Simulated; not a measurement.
# Simulated STM of SO2 on Al(111), bridge site, part 3 of 3

Aim: Tersoff-Hamann images and vacuum spectra of SO2 on Al(111), bridge site.

Plane-wave DFT, PBE-D3(BJ), built-in PAW (the session's first sound run).

So far, work function, upper face (eV): step 2 (relaxing the slab) 5.21.

## (3) Images and spectra (continued)

Level of this step: plane-wave DFT, PBE-D3(BJ), built-in PAW; Tersoff-Hamann images.

Band density in the ca plane at fractional y = 0.988, with atoms of Al and O within 0.2 Å of it.

Values in units of 1e-3 Å⁻³, 12 rows by 16 columns, each cell a mean:
```
0.3 1.6 2.2 1.0 1.4 1.9 1.5 0.9 0.7 0.1 0.0 0.0 0.0 0.0 0.0 0.0
0.3 1.7 2.1 1.7 1.8 2.0 1.7 2.1 1.0 0.1 0.0 0.0 0.0 0.0 0.0 0.0
0.3 1.5 2.3 2.5 2.0 1.5 1.6 2.4 1.3 0.2 0.0 0.0 0.0 0.0 0.0 0.0
0.2 1.2 2.2 2.2 1.5 1.4 1.7 1.3 1.7 0.2 0.0 0.0 0.0 0.0 0.0 0.0
0.2 1.3 2.3 2.3 1.7 1.4 1.7 1.8 1.6 0.2 0.0 0.0 0.0 0.0 0.0 0.0
0.3 1.6 2.2 2.3 2.0 1.6 1.5 2.3 1.2 0.1 0.0 0.0 0.0 0.0 0.0 0.0
0.3 1.7 2.2 1.3 1.7 2.1 1.8 1.8 0.9 0.1 0.0 0.0 0.0 0.0 0.0 0.0
0.3 1.4 2.2 1.1 1.2 1.5 1.4 0.5 0.7 0.1 0.0 0.0 0.0 0.0 0.0 0.0
0.2 1.0 2.1 1.7 1.5 1.4 2.3 1.3 1.6 0.6 0.8 0.1 0.0 0.0 0.0 0.0
0.1 0.6 1.6 2.2 1.9 2.0 2.8 1.5 2.3 1.5 6.2 0.4 0.0 0.0 0.0 0.0
0.1 0.7 1.9 2.1 1.8 1.9 2.8 1.6 2.4 1.1 3.5 0.3 0.0 0.0 0.0 0.0
0.2 1.2 2.1 1.4 1.2 1.2 1.7 0.8 1.0 0.4 0.2 0.1 0.0 0.0 0.0 0.0
```
Columns run along c (16.0 Å, from fractional 0.25 to 0.92 of the cell), rows up along a (8.6 Å). Atoms in or near the plane, at fractional coordinates: Al at (0.55, 0.98), Al at (0.55, 0.36), Al at (0.55, 0.67), O at (0.68, 0.18).

Band density in the ca plane at fractional y = 0.988, with atoms of Al and O within 0.2 Å of it.

Ten steps, logarithmic in the rise over the least value, from '0' (0.00 × 1e-2 Å⁻³) to '9' (8.53 × 1e-2 Å⁻³), each cell a mean:
```
12345666555555566643334321000000000000000000
12345666655566666654554321000000000000000000
12345666656666666666665321000000000000000000
12345666666665665556665321000000000000000000
11345666555555555556665421000000000000000000
01245666555555555555565431000000000000000000
01235566554445556653455431000000000000000000
01234566554445566643355431000000000000000000
01245566555555556654455431000000000000000000
01345666555555555555665421000000000000000000
11345666656655555556665421000000000000000000
12345666666666665556665321000000000000000000
12345666655666666665555321000000000000000000
12345666555556666653444321000000000000000000
11345666554455556643234432000000000000000000
11345566544445555554345553112210000000000000
11245666555555555555445675146531000000000000
01245666655555555555445775279842000000000000
01245666666665555555434663489852000000000000
01245666666665555555435774389852000000000000
01245666655555555555445775267641000000000000
11245666554455555554445664124321000000000000
11345666544445555543234443101110000000000000
```
Columns run along c (16.0 Å, from fractional 0.25 to 0.92 of the cell), rows up along a (8.6 Å). Atoms in or near the plane, at fractional coordinates: Al at (0.55, 0.98), Al at (0.55, 0.36), Al at (0.55, 0.67), O at (0.68, 0.18).

Band density in the ca plane at fractional y = 0.988, with atoms of Al and O within 0.2 Å of it.

Ten steps, logarithmic in the rise over the least value, from '0' (0.00 Å⁻³) to '9' (0.19 Å⁻³), each cell a mean:
```
34556554455556664234432100000000000000000000
34566555555566665455432100000000000000000000
34566555665566655665432100000000000000000000
34566555665555555666532100000000000000000000
34566555555555555666542100000000000000000000
34556555555555555566542100000000000000000000
24555554444556654345543100000000000000000000
24555554444556654345543100000000000000000000
34556555455555654456543100000000000000000000
34566555555555555566542100000000000000000000
34566555665555555666542100000000000000000000
34566555665566555665532100000000000000000000
34566555555566665555432100000000000000000000
34556555555556664344432100000000000000000000
34555554444555664224443100000000000000000000
34555554444555665334554301221000000000000000
34556555555555565545666414652100000000000000
34566555555555555544677448973100000000000000
34566555566555555432465258973100000000000000
34566555566555555533576348973100000000000000
34556555555555555544677426863100000000000000
34556554445555565445566413432000000000000000
34555554444555664334544200111000000000000000
```
Columns run along c (16.0 Å, from fractional 0.29 to 0.96 of the cell), rows up along a (8.6 Å). Atoms in or near the plane, at fractional coordinates: Al at (0.55, 0.98), Al at (0.55, 0.36), Al at (0.55, 0.67), O at (0.68, 0.18).

By hand: a state at energy E under a flat barrier decays with κ = 0.512 √(barrier in eV) Å⁻¹. For the window at +0.1 V the mean barrier is 5.23 − (+0.05) = 5.18 eV, so κ = 1.17 Å⁻¹ for states at the zone centre; the fit gives 1.29 Å⁻¹. It is larger, as for states with momentum along the surface, which decay faster.

Over the biases and setpoints the corrugation runs from 1.2 to 1.8 Å.

## (4) The same run with other settings

A run with a changed input: it repeats the earlier run that gave the images with kpoints.mp_grid.grid from [12, 12, 1] to [2, 2, 1]; its output block differs too.

input.yaml reads:

```yaml
crystal:
  lattice:
    - [8.5913473914, 0.0, 0.0]
    - [4.2956736957, 7.4403250937, 0.0]
    - [0.0, 0.0, 23.8670731804]
  atoms:
    - { symbol: Al, position: [0.11111111, 0.11111111, 0.3561391854] }
    - { symbol: Al, position: [0.11111111, 0.44444444, 0.3561391854] }
    - { symbol: Al, position: [0.11111111, 0.77777778, 0.3561391854] }
    - { symbol: Al, position: [0.44444444, 0.11111111, 0.3561391854] }
    - { symbol: Al, position: [0.44444444, 0.44444444, 0.3561391854] }
    - { symbol: Al, position: [0.44444444, 0.77777778, 0.3561391854] }
    - { symbol: Al, position: [0.77777778, 0.11111111, 0.3561391854] }
    - { symbol: Al, position: [0.77777778, 0.44444444, 0.3561391854] }
    - { symbol: Al, position: [0.77777778, 0.77777778, 0.3561391854] }
    - { symbol: Al, position: [0.2185335174, 0.2233899771, 0.4557583822] }
    - { symbol: Al, position: [0.221580394, 0.555815138, 0.4505877495] }
    - { symbol: Al, position: [0.2214582112, 0.8904300907, 0.4553032336] }
    - { symbol: Al, position: [0.5559410324, 0.2214602557, 0.4508690596] }
    - { symbol: Al, position: [0.5559434362, 0.5558188395, 0.4505879349] }
    - { symbol: Al, position: [0.5579645657, 0.8883505359, 0.4501614566] }
    - { symbol: Al, position: [0.8914144901, 0.2234039825, 0.4557570679] }
    - { symbol: Al, position: [0.8877810641, 0.557783843, 0.4508396228] }
    - { symbol: Al, position: [0.8870267537, 0.8883500698, 0.4501604641] }
    - { symbol: Al, position: [-0.0157858509, -0.0123252458, 0.5479029827] }
    - { symbol: Al, position: [-0.0135307008, 0.36042215, 0.5526982309] }
    - { symbol: Al, position: [0.0032761459, 0.6648576181, 0.5459225913] }
    - { symbol: Al, position: [0.3614538912, -0.0123249163, 0.5479145858] }
    - { symbol: Al, position: [0.3353578115, 0.334675586, 0.5460718411] }
    - { symbol: Al, position: [0.3360358724, 0.6612820929, 0.5457642316] }
    - { symbol: Al, position: [0.6656994513, 0.0019507918, 0.5465868018] }
    - { symbol: Al, position: [0.6633163755, 0.3346807169, 0.546073103] }
    - { symbol: Al, position: [0.6652173385, 0.6648654155, 0.5459210379] }
    - { symbol: S, position: [0.1410138053, 0.051261872, 0.6212266424] }
    - { symbol: O, position: [0.1798067474, 0.9736287523, 0.6780891732] }
    - { symbol: O, position: [1.0333156068, 0.2666593198, 0.6236673335] }
kpoints:
  mp_grid: { grid: [2, 2, 1] }
hamiltonian:
  xc: pbe
  dispersion: d3bj
scf:
  occupations: { method: fermi_dirac, width: 0.05 }
  convergence: { dr2_threshold: 1.0e-09 }
  n_extra_bands: 54
efield:
  axis: 3
  dipole_correction: true
  ramp_position: 0.97
  ramp_width: 0.06
output:
  band_densities: [{ e_range: [-0.5, 0] }, { e_range: [0, 0.5] }]
  write_potential: true
  write_density: true
  volumetric_format: npy
```

Run with:

```sh
> dft run input.yaml --threads 4 --pin off --max-ram 6144MiB --backend cpu --events-out ev --progress --plain --runs-dir out
```

Numbers of over 12 decimals in the logs are rounded to 6 here.

Output:

```text
[...]
Crystal: 30 atoms, lattice volume = 1525.641 Å³
Basis set: ecut = 420 eV, 29773 PW (Γ)
Bands: 104, of which v1, the nominal top of the filled ones, is band 50 counted from 1 (49 counted from 0)
Symmetry: 1 space group operations
[...]
k-points: 4
[...]
SCF iter   1: F=—  HF=-16549.224213 eV  |F-HF|=—  |Δ(HF+E_count)|=         —  Δρ=2.79e-3  dr2=6.06e-1  ethr=1.77e-3  p=-0.401 e·Å  D=-4.75e-2 V/Å  ΔV_dip=1.13 eV  dr2_dipole=9.58e-2  V_vac-E_F(+/−)=5.31/4.17 eV  ⟨swp⟩=7.5  Hψ=2325  notcnv=0  defer=96
[...]
SCF iter  11: F=-16549.160967 eV  HF=-16549.160967 eV  |F-HF|=4.15e-10  |Δ(HF+E_count)|=   2.22e-9  Δρ=6.81e-8  dr2=1.41e-10  ethr=1.01e-12  p=-0.410 e·Å  D=-4.86e-2 V/Å  ΔV_dip=1.16 eV  dr2_dipole=2.71e-12  V_vac-E_F(+/−)=5.28/4.12 eV  ⟨swp⟩=30.0  Hψ=3371  notcnv=0
SCF 1 converged in 11 iterations: F = -16549.160967 eV  dr2 = 1.41e-10
[...]
SCF converged after 11 iterations
Free energy (F): -16549.160967 eV
[...]
Internal energy: -16549.038017 eV  (E = F + TS)
E sigma→0 (E₀):  -16549.099492 eV
Entropy (-TS):   -0.122950 eV (-4.098 meV/atom)
Fermi energy:    -0.748113 eV
Dipole field:    D = -0.048616 V/Å  (p = -0.409893 e·Å, saw-weighted, corrected)
Work function:   Φ+ = 5.2777 eV   Φ− = 4.1174 eV
[...]
--- Band table (eV) ---
  k-point 0: bands = [... 46 lower, -1.2000, -1.1705, -1.0553, -0.8696, -0.7456, -0.7181, -0.7139, -0.5288, ... 50 higher]
  k-point 1: bands = [... 46 lower, -1.0086, -1.0069, -0.8868, -0.5241, -0.4972, -0.4217, 0.5038, 0.5526, ... 50 higher]
  k-point 2: bands = [... 46 lower, -1.0522, -0.9677, -0.8179, -0.6734, -0.4474, -0.3375, 0.4977, 0.5908, ... 50 higher]
  k-point 3: bands = [... 46 lower, -1.0523, -0.9677, -0.8178, -0.6734, -0.4475, -0.3375, 0.4976, 0.5908, ... 50 higher]
--- Band densities, each state counted as filled ---
  window                                       electrons  max residual (eV)  cut levels
  e_range: [-0.5, 0]                            8.500000             2.7e-6           0
  e_range: [0, 0.5]                             7.000000             2.6e-5           0
```

Wall time 18 s (4 threads of Arm Neoverse V1, shared host); peak memory 3.3 GiB.

```csv
quantity,this run,earlier run,difference
"work function, upper face (eV)",5.278,5.229,0.049
"work function, lower face (eV)",4.117,3.963,0.15
dipole along the normal (e·Å),-0.4099,-0.4471,0.037
decay constant at -0.5 V (Å⁻¹),1.324,1.331,-0.0064
decay constant at +0.5 V (Å⁻¹),1.269,1.215,0.054
```

What moves beyond 0.01 in its unit (for the dipole 0.5 % and 5e-5 e·Å): dipole along the normal (+0.0372 e·Å), work function, lower face (+0.154 eV), decay constant at +0.5 V (+0.0538 Å⁻¹) and work function, upper face (+0.0486 eV).

The change shows in the results, which are not taken further.

## (5) Varying the input

An input spoilt on purpose, to show how the run answers: it repeats the earlier run that gave the images with basis.ecutrho_ratio to 2, and scf.max_iter set to 100; its output block differs too.

Edit input.yaml of step 4 so:

```diff
@@ -37,3 +37,3 @@
 kpoints:
-  mp_grid: { grid: [2, 2, 1] }
+  mp_grid: { grid: [12, 12, 1] }
 hamiltonian:
@@ -45,2 +45,3 @@
   n_extra_bands: 54
+  max_iter: 100
 efield:
@@ -55 +56,3 @@
   volumetric_format: npy
+basis:
+  ecutrho_ratio: 2
```

Output:

```text
Warning: basis.ecutrho_ratio = 2 (ecutrho = 840 eV) is below the records' recommended 1680 eV
settings of this run that can trade accuracy for cost: basis.ecutrho_ratio < 4. Do not mix this run's numbers with those of runs without the same settings; the input reference describes each key
[...]
Crystal: 30 atoms, lattice volume = 1525.641 Å³
Basis set: ecut = 420 eV, 29773 PW (Γ)
Bands: 104, of which v1, the nominal top of the filled ones, is band 50 counted from 1 (49 counted from 0)
Symmetry: 1 space group operations
[...]
k-points: 74 of 144 (time reversal used)
[...]
SCF iter   1: F=—  HF=-16548.821522 eV  |F-HF|=—  |Δ(HF+E_count)|=         —  Δρ=2.09e-3  dr2=4.10e-1  ethr=1.77e-3  p=-0.401 e·Å  D=-4.75e-2 V/Å  ΔV_dip=1.13 eV  dr2_dipole=3.11e-2  V_vac-E_F(+/−)=5.12/3.98 eV  ⟨swp⟩=7.4  Hψ=40194  notcnv=0  defer=2444
[...]
SCF iter   9: F=-16548.786509 eV  HF=-16548.786509 eV  |F-HF|=9.09e-11  |Δ(HF+E_count)|=   1.40e-9  Δρ=1.44e-7  dr2=3.76e-10  ethr=1.01e-12  p=-0.447 e·Å  D=-5.30e-2 V/Å  ΔV_dip=1.27 eV  dr2_dipole=2.56e-12  V_vac-E_F(+/−)=5.23/3.96 eV  ⟨swp⟩=28.0  Hψ=62334  notcnv=0
SCF 1 converged in 9 iterations: F = -16548.786509 eV  dr2 = 3.76e-10
[...]
SCF converged after 9 iterations
Free energy (F): -16548.786509 eV
[...]
Internal energy: -16548.694388 eV  (E = F + TS)
E sigma→0 (E₀):  -16548.740449 eV
Entropy (-TS):   -0.092121 eV (-3.071 meV/atom)
Fermi energy:    -0.616702 eV
Dipole field:    D = -0.053049 V/Å  (p = -0.447272 e·Å, saw-weighted, corrected)
Work function:   Φ+ = 5.2291 eV   Φ− = 3.9628 eV
[...]
--- Band table (eV; the first three rows and the last of 74) ---
  k-point 0: bands = [... 46 lower, -1.2531, -1.2384, -1.1135, -0.9272, -0.7972, -0.7769, -0.7645, -0.5700, ... 50 higher]
  k-point 1: bands = [... 46 lower, -1.2467, -1.0939, -1.0729, -0.9050, -0.6869, -0.6146, -0.4567, -0.2797, ... 50 higher]
  k-point 2: bands = [... 46 lower, -1.2487, -1.0062, -0.7908, -0.7488, -0.5773, -0.3972, -0.3292, -0.0654, ... 50 higher]
  k-point 73: bands = [... 46 lower, -1.1594, -1.0657, -0.8782, -0.7185, -0.4554, -0.3502, 0.4432, 0.5422, ... 50 higher]
--- Band densities, each state counted as filled ---
  window                                       electrons  max residual (eV)  cut levels
  e_range: [-0.5, 0]                            5.583333             6.3e-6           0
  e_range: [0, 0.5]                             6.083333             7.1e-5           0
  cut as the run's density is: basis.ecutrho_ratio is under 4
[...]
```

Wall time 9.9 min (4 threads); peak memory 5.2 GiB; 37 min of CPU time.

```csv
quantity,this run,earlier run,difference
"work function, upper face (eV)",5.229,5.229,-2.3e-5
"work function, lower face (eV)",3.963,3.963,-6.5e-4
dipole along the normal (e·Å),-0.4473,-0.4471,-1.8e-4
decay constant at +0.5 V (Å⁻¹),1.187,1.215,-0.029
```

What moves beyond 0.01 in its unit (for the dipole 0.5 % and 5e-5 e·Å): decay constant at +0.5 V (-0.0285 Å⁻¹).

The fault (a density cutoff under four times the waves') shows in the results, which are not taken further.

## (6) Summary of results

* work function: 5.23 eV
* filled states, sample bias -0.1 V, setpoint the mean density at 4 Å: corrugation 1.6 Å, highest over O
* filled states, sample bias -0.5 V, setpoint the mean density at 4 Å: corrugation 1.5 Å, highest over O
* filled states, sample bias -1 V, setpoint the mean density at 4 Å: corrugation 1.5 Å, highest over O
* empty states, sample bias +0.1 V, setpoint the mean density at 4 Å: corrugation 1.8 Å, highest over O
* empty states, sample bias +0.5 V, setpoint the mean density at 4 Å: corrugation 1.5 Å, highest over O
* empty states, sample bias +1 V, setpoint the mean density at 2.5 Å: corrugation 1.6 Å, highest over O
* empty states, sample bias +1 V, setpoint the mean density at 4 Å: corrugation 1.2 Å, highest over O

In words: The bright spots lie over O in the filled states and over O in the empty states, with corrugations from 1.2 to 1.8 Å. Atoms moved by up to 1.8 Å in the relaxation, so the end structure is to be read from its coordinates and not from the name. Between 3 and 5 Å the density falls as exp(−2κz) with κ from 1.17 to 1.36 Å⁻¹, so the current drops by a factor of 10 to 15 per ångström. Windows of 0.1 eV or less hold few states of the mesh, so their images are sensitive to sampling. The Tersoff-Hamann model takes an s-wave tip and leaves out forces between tip and sample. Images nearer than 3 Å are at the edge of what it can describe. The in-plane cell was held at the value typed in, not relaxed.

[Logs are printed without paths, hosts, clocks, repeated set-up lines and the standing remarks that a program may print on its own settings, such as how far it seeks lower states.]

[Hosts, paths, dates, database ids (printed as entryN), source tags and the programs' standing remarks are cut or masked in the printed files.]
